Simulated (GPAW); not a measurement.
## 1T-BiTeBr monolayer: work function by functional and basis

Aim: the work function of both faces of 1T-BiTeBr monolayer, and its spread over functionals and bases. Where a layer proves gapped, the work function hangs on where the smearing puts the Fermi level, and the band edges take its place.

Program: GPAW 26.7.0. Level of theory: GPAW, PAW setups; layer in a repeated cell with vacuum, relaxation of atoms and in-plane cell, in the first sound run; inputs show where later runs differ. Results are calculated unless marked as measured.

Report form: the programs' logs are mostly left out.

### Step 1. The starting structure

The cell holds 3 atoms: 1 Br, 1 Bi and 1 Te. Its edges and angles: a = 4.296 Å, b = 4.296 Å, c = 21.111 Å, α = 90.0°, β = 90.0°, γ = 120.0°. Vacuum lies along c.

Structure file:

```cif
data_structure
_symmetry_space_group_name_H-M 'P 1'
_symmetry_Int_Tables_number 1
_cell_length_a 4.2965
_cell_length_b 4.2965
_cell_length_c 21.1108
_cell_angle_alpha 90.000
_cell_angle_beta 90.000
_cell_angle_gamma 120.000
_cell_volume 337.49
loop_
_atom_site_label
_atom_site_type_symbol
_atom_site_fract_x
_atom_site_fract_y
_atom_site_fract_z
_atom_site_occupancy
Br1 Br 0.66667 0.33333 0.42632 1
Bi2 Bi 0.00000 0.00000 0.49568 1
Te3 Te 0.33333 0.66667 0.57368 1
```

### Step 2. Relaxation

The atoms are relaxed first, since the surface dipole, and with it the work function, follows the positions of the outer layers.

run.py

```python
import json
import numpy as np
from ase import Atoms
from ase.filters import FrechetCellFilter
from ase.optimize import BFGS
from gpaw import GPAW, PW

slab = Atoms(
    ['Br', 'Bi', 'Te'],
    positions=[
        [2.14825, 1.24029, 9.00000],
        [0.00000, 0.00000, 10.46413],
        [-0.00000, 2.48059, 12.11082]],
    cell=[[4.2965, 0.0, 0.0], [-2.14825, 3.72088, 0.0], [0.0, 0.0, 21.1108]],
    pbc=[True, True, True])

slab.calc = GPAW(mode=PW(600), xc='PBE', kpts={'size': (9, 9, 1), 'gamma': True},
                 occupations={'name': 'fermi-dirac', 'width': 0.05}, nbands='160%',
                 convergence={'density': 1e-05}, maxiter=200,
                 symmetry={'tolerance': 1e-3}, txt='slab.txt')
result = {}
# The in-plane cell is free; stress needs a cell that repeats along all three vectors
path = []
opt = BFGS(FrechetCellFilter(slab, mask=[1, 1, 0, 0, 0, 1]), maxstep=0.2)
opt.attach(lambda: path.append((slab.get_potential_energy(), slab.positions.tolist(), slab.get_forces().tolist())))
result['relaxed'] = bool(opt.run(fmax=0.02, steps=45))
result['path'] = path
result['cell'] = slab.cell.tolist()
print('in-plane lattice', slab.cell.cellpar().round(4)[[0, 1, 5]])
energy = slab.get_potential_energy()
fermi = slab.calc.get_fermi_level()
v = slab.calc.get_electrostatic_potential().mean((0, 1)) - fermi
n = slab.calc.get_pseudo_density().mean((0, 1))
L = slab.cell[2, 2]
z = np.arange(len(v)) * L / len(v)
low, high = slab.positions[:, 2].min(), slab.positions[:, 2].max()
below, above = np.interp([low - 6.8, high + 6.8], z, v)
slopes = [np.interp(x, z, np.gradient(v, z)) for x in (low - 6.8, high + 6.8)]
eps = np.array([[slab.calc.get_eigenvalues(k, s) for k in range(len(slab.calc.get_ibz_k_points()))]
                for s in range(slab.calc.get_number_of_spins())]) - fermi
top, bottom = eps[eps < 0].max(), eps[eps > 0].min()
dipole = slab.get_dipole_moment()[2]
print(f'energy {energy:.4f} eV, Fermi level {fermi:.4f} eV, dipole {dipole:.5f} e A')
print(f'potential 6.8 A off the faces, from the Fermi level: lower {below:.4f} eV, upper {above:.4f} eV')
print(f'slope of the potential there: lower {slopes[0]:.5f}, upper {slopes[1]:.5f} eV/A')
print(f'nearest levels on the mesh: {top:.4f} and {bottom:.4f} eV')
print('magnetic moment', round(slab.get_magnetic_moment(), 3))
result.update(energy=energy, fermi=fermi, dipole=dipole, below=below, above=above, slopes=slopes, edges=[top, bottom],
              z=z.tolist(), v=v.tolist(), n=n.tolist(), positions=slab.positions.tolist(),
              forces=slab.get_forces(apply_constraint=False).tolist(), moments=slab.get_magnetic_moments().tolist())
json.dump(result, open('result.json', 'w'))
```

Run with:

```console
$ OMP_NUM_THREADS=1 OPENBLAS_NUM_THREADS=1 python run.py
```

Wall time 5.9 min (1 thread of AMD EPYC 9R14 (Zen 4), shared host); peak memory 0.49 GiB.

This step gave:

| Item | Value |
| --- | --- |
| dipole along the normal | 0.09517 e·Å |
| levels nearest the Fermi level on the mesh | -0.8527, 0.7403 eV from the Fermi level |

Electrostatic potential energy of an electron (without an applied field's), less the Fermi level, planar mean against z:

| z (Å) | electrostatic potential energy of an electron (without an applied field's), less the Fermi level, planar mean (eV) |
| --- | --- |
| 0.0 | 5.32 |
| 0.5 | 5.34 |
| 1.0 | 5.37 |
| 1.5 | 5.39 |
| 2.0 | 5.42 |
| 2.5 | 5.45 |
| 3.0 | 5.47 |
| 3.5 | 5.50 |
| 4.0 | 5.52 |
| 4.5 | 5.55 |
| 5.0 | 5.57 |
| 5.5 | 5.59 |
| 6.0 | 5.61 |
| 6.5 | 5.62 |
| 7.0 | 5.52 |
| 7.5 | 4.98 |
| 8.0 | 2.32 |
| 8.5 | -5.60 |
| 9.0 | -5.79 |
| 9.5 | -0.807 |
| 10.0 | -5.20 |
| 10.5 | -13.1 |
| 11.0 | -7.68 |
| 11.5 | -3.48 |
| 12.0 | -9.56 |
| 12.5 | -10.4 |
| 13.0 | -0.856 |
| 13.5 | 3.41 |
| 14.0 | 4.59 |
| 14.5 | 4.90 |
| 15.0 | 4.99 |
| 15.5 | 5.03 |
| 16.0 | 5.06 |
| 16.5 | 5.09 |
| 17.0 | 5.11 |
| 17.5 | 5.14 |
| 18.0 | 5.16 |
| 18.5 | 5.19 |
| 19.0 | 5.21 |
| 19.5 | 5.24 |
| 20.0 | 5.26 |
| 20.5 | 5.29 |
| 21.0 | 5.31 |

Table of pseudo valence density, planar mean by z:

```csv
z (Å),"pseudo valence density, planar mean (e/Å³)"
5.5,7.6e-5
6.0,3.5e-4
6.5,0.00167
7.0,0.00830
7.5,0.0408
8.0,0.158
8.5,0.247
9.0,0.268
9.5,0.234
10.0,0.325
10.5,0.868
11.0,0.441
11.5,0.266
12.0,0.190
12.5,0.125
13.0,0.176
13.5,0.0631
14.0,0.0168
14.5,0.00413
15.0,1.0e-3
15.5,2.4e-4
16.0,5.8e-5
```

The relaxation lowered the energy of the cell by 0.375 eV (energies extrapolated to zero smearing; the optimiser's log prints free energies). The largest force left on a free atom is 0.0068 eV/Å.

### Step 3. The slab's potential

With the geometry fixed, the planar mean of the potential gives the vacuum level on each side.

This step: GPAW, PAW setups; slab in vacuum (GPAW 26.7.0).

The cell differs from the one that the last finished run ended in (c 21.111 → 21.568 Å).

run.py: that of step 2 with these lines changed.

```diff
@@ -3,4 +3,2 @@
 from ase import Atoms
-from ase.filters import FrechetCellFilter
-from ase.optimize import BFGS
 from gpaw import GPAW, PW
@@ -10,21 +8,14 @@
     positions=[
-        [2.14825, 1.24029, 9.00000],
-        [0.00000, 0.00000, 10.46413],
-        [-0.00000, 2.48059, 12.11082]],
-    cell=[[4.2965, 0.0, 0.0], [-2.14825, 3.72088, 0.0], [0.0, 0.0, 21.1108]],
-    pbc=[True, True, True])
+        [2.17039, 1.25307, 9.00000],
+        [0.00000, 0.00000, 10.81917],
+        [0.00000, 2.50616, 12.56767]],
+    cell=[[4.34079, 0.0, 0.0], [-2.17039, 3.75923, 0.0], [0.0, 0.0, 21.5677]],
+    pbc=[True, True, False])
 
-slab.calc = GPAW(mode=PW(600), xc='PBE', kpts={'size': (9, 9, 1), 'gamma': True},
+slab.calc = GPAW(mode=PW(400), xc='PBE', kpts={'size': (9, 9, 1), 'gamma': True},
                  occupations={'name': 'fermi-dirac', 'width': 0.05}, nbands='160%',
                  convergence={'density': 1e-05}, maxiter=200,
+                 poissonsolver={'dipolelayer': 'xy'},
                  symmetry={'tolerance': 1e-3}, txt='slab.txt')
 result = {}
-# The in-plane cell is free; stress needs a cell that repeats along all three vectors
-path = []
-opt = BFGS(FrechetCellFilter(slab, mask=[1, 1, 0, 0, 0, 1]), maxstep=0.2)
-opt.attach(lambda: path.append((slab.get_potential_energy(), slab.positions.tolist(), slab.get_forces().tolist())))
-result['relaxed'] = bool(opt.run(fmax=0.02, steps=45))
-result['path'] = path
-result['cell'] = slab.cell.tolist()
-print('in-plane lattice', slab.cell.cellpar().round(4)[[0, 1, 5]])
 energy = slab.get_potential_energy()
```

Run time: 21 s. Hardware: 1 thread; peak memory 0.24 GiB.

Numbers from this step:

| Item | Value |
| --- | --- |
| dipole along the normal | 0.07020 e·Å |
| levels nearest the Fermi level on the mesh | -0.8543, 0.7418 eV from the Fermi level |
| upper work function | 4.938 eV |
| lower work function | 5.719 eV |
| upper ionisation energy | 5.793 eV |

Electrostatic potential energy of an electron (without an applied field's), less the Fermi level, planar mean against z:

```csv
z (Å),"electrostatic potential energy of an electron (without an applied field's), less the Fermi level, planar mean (eV)"
0.0,5.33
0.5,5.72
1.0,5.72
1.5,5.72
2.0,5.72
2.5,5.72
3.0,5.72
3.5,5.72
4.0,5.72
4.5,5.72
5.0,5.72
5.5,5.72
6.0,5.72
6.5,5.71
7.0,5.66
7.5,5.42
8.0,4.24
8.5,-0.766
9.0,-7.79
9.5,-2.61
10.0,-1.67
10.5,-9.55
11.0,-12.1
11.5,-4.53
12.0,-5.26
12.5,-12.3
13.0,-5.79
13.5,1.73
14.0,4.12
14.5,4.74
15.0,4.89
15.5,4.93
16.0,4.94
16.5,4.94
17.0,4.94
17.5,4.94
18.0,4.94
18.5,4.94
19.0,4.94
19.5,4.94
20.0,4.94
20.5,4.94
21.0,4.94
```

Table of pseudo valence density, planar mean by z:

z (Å), pseudo valence density, planar mean (e/Å³) and a bar:
```
        5      0.000 
        6      0.000 
        7      0.004 
        8      0.080 ###
        9      0.242 #########
       10      0.237 #########
       11      0.781 ##############################
       12      0.258 ##########
       13      0.190 #######
       14      0.035 #
       15      0.002 
       16      0.000 
       17      0.000
```

The layer is gapped, so the Fermi level lies somewhere inside the gap, set by smearing and numerics, and these work functions are no property of the material; the band edges below the vacuum level are. The potential is flat to 1.5e-5 eV/Å where it is read, so the vacuum is wide enough.

### Step 4. Self-consistent run: xc = "RPBE"

The same geometry under RPBE, to see how far the functional moves the levels against the vacuum.

run.py: that of step 3 with these lines changed.

```diff
@@ -14,3 +14,3 @@
 
-slab.calc = GPAW(mode=PW(400), xc='PBE', kpts={'size': (9, 9, 1), 'gamma': True},
+slab.calc = GPAW(mode=PW(400), xc='RPBE', kpts={'size': (9, 9, 1), 'gamma': True},
                  occupations={'name': 'fermi-dirac', 'width': 0.05}, nbands='160%',
```

Elapsed: 21 s, on 1 thread; peak memory 0.24 GiB.

Numbers from this step:

- dipole along the normal: 0.07047 e·Å
- levels nearest the Fermi level on the mesh: -0.8909, 0.7790 eV from the Fermi level
- upper work function: 4.821 eV
- lower work function: 5.605 eV
- upper ionisation energy: 5.712 eV

Table of electrostatic potential energy of an electron (without an applied field's), less the Fermi level, planar mean by z:

z (Å), electrostatic potential energy of an electron (without an applied field's), less the Fermi level, planar mean (eV) and a bar from the least value:
```
        0        5.2 #############################
        1        5.6 ##############################
        2        5.6 ##############################
        3        5.6 ##############################
        4        5.6 ##############################
        5        5.6 ##############################
        6        5.6 ##############################
        7        5.5 ##############################
        8        4.1 ############################
        9       -7.9 #######
       10       -1.8 ##################
       11      -12.3 
       12       -5.4 ############
       13       -5.9 ###########
       14        4.0 ###########################
       15        4.8 #############################
       16        4.8 #############################
       17        4.8 #############################
       18        4.8 #############################
       19        4.8 #############################
       20        4.8 #############################
       21        4.8 #############################
```

Table of pseudo valence density, planar mean by z:

z (Å), pseudo valence density, planar mean (e/Å³) and a bar from the least value:
```
     0.00      0.000 
     0.65      0.000 
     1.08      0.000 
     1.73      0.000 
     2.37      0.000 
     2.80      0.000 
     3.45      0.000 
     4.10      0.000 
     4.53      0.000 
     5.18      0.000 
     5.82      0.000 
     6.25      0.000 
     6.90      0.003 
     7.55      0.019 #
     7.98      0.074 ###
     8.63      0.248 ##########
     9.27      0.270 ##########
     9.71      0.242 #########
    10.35      0.385 ###############
    11.00      0.782 ##############################
    11.65      0.269 ##########
    12.08      0.254 ##########
    12.72      0.108 ####
    13.37      0.151 ######
    13.80      0.057 ##
    14.45      0.010 
    15.10      0.002 
    15.53      0.001 
    16.18      0.000 
    16.82      0.000 
    17.25      0.000 
    17.90      0.000 
    18.55      0.000 
    18.98      0.000 
    19.63      0.000 
    20.27      0.000 
    20.70      0.000 
    21.35      0.000
```

Force by atom:

```csv
atom,x (eV/Å),y (eV/Å),z (eV/Å),size
Br1,0.000,0.000,-0.161,0.161
Bi2,0.000,0.000,-0.004,0.004
Te3,0.000,0.000,0.165,0.165
```

The highest filled level lies 0.891 eV under the Fermi level, so the ionisation energy from the upper face is 4.821 + 0.891 = 5.712 eV, against 5.793 eV in the base run.

### Step 5. OptPBE vdW: xc = "optPBE-vdW"

The same geometry under optPBE-vdW, to see how far the functional moves the levels against the vacuum (the van der Waals functionals take revPBE setups).

run.py: that of step 4 with these lines changed.

```diff
@@ -14,3 +14,3 @@
 
-slab.calc = GPAW(mode=PW(400), xc='RPBE', kpts={'size': (9, 9, 1), 'gamma': True},
+slab.calc = GPAW(mode=PW(400), xc='optPBE-vdW', kpts={'size': (9, 9, 1), 'gamma': True},
                  occupations={'name': 'fermi-dirac', 'width': 0.05}, nbands='160%',
```

It took 31 s on 1 thread; peak memory 0.47 GiB.

This step gave:

* dipole along the normal: 0.07025 e·Å
* levels nearest the Fermi level on the mesh: -0.8650, 0.7543 eV from the Fermi level
* upper work function: 5.121 eV
* lower work function: 5.903 eV
* upper ionisation energy: 5.986 eV

The electrostatic potential energy of an electron (without an applied field's), less the Fermi level, planar mean by z:

| z (Å) | electrostatic potential energy of an electron (without an applied field's), less the Fermi level, planar mean (eV) |
| --- | --- |
| 0.0 | 5.51 |
| 0.5 | 5.90 |
| 1.0 | 5.90 |
| 1.5 | 5.90 |
| 2.0 | 5.90 |
| 2.5 | 5.90 |
| 3.0 | 5.90 |
| 3.5 | 5.90 |
| 4.0 | 5.90 |
| 4.5 | 5.90 |
| 5.0 | 5.90 |
| 5.5 | 5.90 |
| 6.0 | 5.90 |
| 6.5 | 5.89 |
| 7.0 | 5.83 |
| 7.5 | 5.57 |
| 8.0 | 4.36 |
| 8.5 | -0.684 |
| 9.0 | -7.75 |
| 9.5 | -2.60 |
| 10.0 | -1.71 |
| 10.5 | -9.60 |
| 11.0 | -12.2 |
| 11.5 | -4.57 |
| 12.0 | -5.29 |
| 12.5 | -12.3 |
| 13.0 | -5.76 |
| 13.5 | 1.80 |
| 14.0 | 4.24 |
| 14.5 | 4.89 |
| 15.0 | 5.06 |
| 15.5 | 5.11 |
| 16.0 | 5.12 |
| 16.5 | 5.12 |
| 17.0 | 5.12 |
| 17.5 | 5.12 |
| 18.0 | 5.12 |
| 18.5 | 5.12 |
| 19.0 | 5.12 |
| 19.5 | 5.12 |
| 20.0 | 5.12 |
| 20.5 | 5.12 |
| 21.0 | 5.12 |

The highest filled level lies 0.865 eV under the Fermi level, so the ionisation energy from the upper face is 5.121 + 0.865 = 5.986 eV, against 5.793 eV in the base run.

### Step 6. Self-consistent run: xc = "LDA"

The same geometry under LDA, to see how far the functional moves the levels against the vacuum.

run.py: that of step 5 with these lines changed.

```diff
@@ -14,3 +14,3 @@
 
-slab.calc = GPAW(mode=PW(400), xc='optPBE-vdW', kpts={'size': (9, 9, 1), 'gamma': True},
+slab.calc = GPAW(mode=PW(400), xc='LDA', kpts={'size': (9, 9, 1), 'gamma': True},
                  occupations={'name': 'fermi-dirac', 'width': 0.05}, nbands='160%',
```

The job ended after 20 s (1 thread; peak memory 0.23 GiB).

This step gave:

| Quantity | Value |
| --- | --- |
| dipole along the normal | 0.07135 e·Å |
| levels nearest the Fermi level on the mesh | -0.7956, 0.6841 eV from the Fermi level |
| upper work function | 5.227 eV |
| lower work function | 6.020 eV |
| upper ionisation energy | 6.022 eV |

The highest filled level lies 0.796 eV under the Fermi level, so the ionisation energy from the upper face is 5.227 + 0.796 = 6.022 eV, against 5.793 eV in the base run.

### Step 7. Self-consistent run: xc = "revPBE"

The same geometry under revPBE, to see how far the functional moves the levels against the vacuum.

run.py: that of step 6 with these lines changed.

```diff
@@ -14,3 +14,3 @@
 
-slab.calc = GPAW(mode=PW(400), xc='LDA', kpts={'size': (9, 9, 1), 'gamma': True},
+slab.calc = GPAW(mode=PW(400), xc='revPBE', kpts={'size': (9, 9, 1), 'gamma': True},
                  occupations={'name': 'fermi-dirac', 'width': 0.05}, nbands='160%',
```

Elapsed: 21 s, on 1 thread; peak memory 0.24 GiB.

Numbers from this step:

| Property | Result |
| --- | --- |
| dipole along the normal | 0.07007 e·Å |
| levels nearest the Fermi level on the mesh | -0.8840, 0.7716 eV from the Fermi level |
| upper work function | 4.826 eV |
| lower work function | 5.606 eV |
| upper ionisation energy | 5.710 eV |

The highest filled level lies 0.884 eV under the Fermi level, so the ionisation energy from the upper face is 4.826 + 0.884 = 5.710 eV, against 5.793 eV in the base run.

### Step 8. Self-consistent run: xc = "vdW-DF2"

The same geometry under vdW-DF2, to see how far the functional moves the levels against the vacuum (the van der Waals functionals take revPBE setups).

run.py: that of step 7 with these lines changed.

```diff
@@ -14,3 +14,3 @@
 
-slab.calc = GPAW(mode=PW(400), xc='revPBE', kpts={'size': (9, 9, 1), 'gamma': True},
+slab.calc = GPAW(mode=PW(400), xc='vdW-DF2', kpts={'size': (9, 9, 1), 'gamma': True},
                  occupations={'name': 'fermi-dirac', 'width': 0.05}, nbands='160%',
```

Run time: 30 s. Hardware: 1 thread; peak memory 0.47 GiB.

This step gave:

```
dipole along the normal                    : 0.07088 e·Å
levels nearest the Fermi level on the mesh : -0.8427, 0.7336 eV from the Fermi level
upper work function                        : 5.262 eV
lower work function                        : 6.051 eV
upper ionisation energy                    : 6.105 eV
```

Table of electrostatic potential energy of an electron (without an applied field's), less the Fermi level, planar mean by z:

z (Å), electrostatic potential energy of an electron (without an applied field's), less the Fermi level, planar mean (eV) and a bar from the least value:
```
        0        5.7 #############################
        1        6.1 ##############################
        2        6.1 ##############################
        3        6.1 ##############################
        4        6.1 ##############################
        5        6.1 ##############################
        6        6.0 ##############################
        7        6.0 ##############################
        8        4.5 ###########################
        9       -7.7 ########
       10       -1.8 #################
       11      -12.3 
       12       -5.4 ###########
       13       -5.8 ###########
       14        4.3 ###########################
       15        5.2 #############################
       16        5.3 #############################
       17        5.3 #############################
       18        5.3 #############################
       19        5.3 #############################
       20        5.3 #############################
       21        5.3 #############################
```

The highest filled level lies 0.843 eV under the Fermi level, so the ionisation energy from the upper face is 5.262 + 0.843 = 6.105 eV, against 5.793 eV in the base run.

### Step 9. Real-space grid: mode = "fd"

A real-space grid is a second complete basis, so it checks the plane-wave result.

run.py: that of step 8 with these lines changed.

```diff
@@ -3,3 +3,3 @@
 from ase import Atoms
-from gpaw import GPAW, PW
+from gpaw import GPAW
 
@@ -14,3 +14,3 @@
 
-slab.calc = GPAW(mode=PW(400), xc='vdW-DF2', kpts={'size': (9, 9, 1), 'gamma': True},
+slab.calc = GPAW(mode='fd', h=0.18, xc='PBE', kpts={'size': (9, 9, 1), 'gamma': True},
                  occupations={'name': 'fermi-dirac', 'width': 0.05}, nbands='160%',
```

The job ended after 67 s (1 thread; peak memory 0.55 GiB).

This step gave:

```
dipole along the normal                    : 0.07047 e·Å
levels nearest the Fermi level on the mesh : -0.8539, 0.7416 eV from the Fermi level
upper work function                        : 4.939 eV
lower work function                        : 5.720 eV
upper ionisation energy                    : 5.793 eV
```

The highest filled level lies 0.854 eV under the Fermi level, so the ionisation energy from the upper face is 4.939 + 0.854 = 5.793 eV, against 5.793 eV in the base run.

(Part 1 of 2 ends here.)

[Logs are printed without paths, hosts, clocks, repeated set-up lines and the standing remarks that a program may print on its own settings, such as how far it seeks lower states.]

[Hosts, paths, dates, database ids (printed as entryN), source tags and the programs' standing remarks are cut or masked in the printed files.]
